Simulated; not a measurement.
### 2H-MoSe2 bilayer (2H stacking) in a perpendicular field

The cell holds 6 atoms: 4 Se and 2 Mo. Its edges and angles: a = 3.280 Å, b = 3.280 Å, c = 27.723 Å, α = 90.0°, β = 90.0°, γ = 120.0°. Regions: layer 1: 2H-MoSe2, 3 atoms (2 Se and 1 Mo); layer 2: 2H-MoSe2, 3 atoms (2 Se and 1 Mo). Vacuum lies along c.

```
method                                     : plane-wave DFT, PBE-D3(BJ), built-in PAW (and 1 further level or step)
program                                    : unnamed code
settings of one run                        : cutoff 420 eV, 18×18×1 k-mesh, smearing width 0.02585 eV, 2 layers, stack 2H-MoSe2 bilayer (2H stacking), PAW set soft 2
cost                                       : 6 runs, 5.9 min in all on 4 threads of Arm Neoverse N1, shared host (the runs of this entry)
notes                                      : The program’s warnings: xc potential rough in thin density. Semilocal functionals give gaps that are too small, and excitons are not included. Spin-orbit coupling is left out, which matters for the bands of elements this heavy.
gap without field                          : 1.09 eV
ionisation energy, upper face              : 5.04 eV
electron affinity, upper face              : 3.94 eV
equivalent conductor thickness, atoms held : 11.2 Å
```

The induced dipole equals that of a perfect conductor 11.25 Å thick, while the outer atoms lie 9.72 Å apart; an out-of-plane ε follows only once a thickness t is chosen, by 1 − 1/ε = 11.25 Å / t. The gap goes from 1.09 eV to 1.06 eV at 0.3 V/Å.

[Logs are printed without paths, hosts, clocks, repeated set-up lines and the standing remarks that a program may print on its own settings, such as how far it seeks lower states.]

[Hosts, paths, dates, database ids (printed as entryN), source tags and the programs' standing remarks are cut or masked in the printed files.]

[Maps of the electrostatic potential energy from the program leave out the sawtooth potential of an applied field or a dipole correction, so their vacuum need not be flat; planar profiles and work functions include it.]
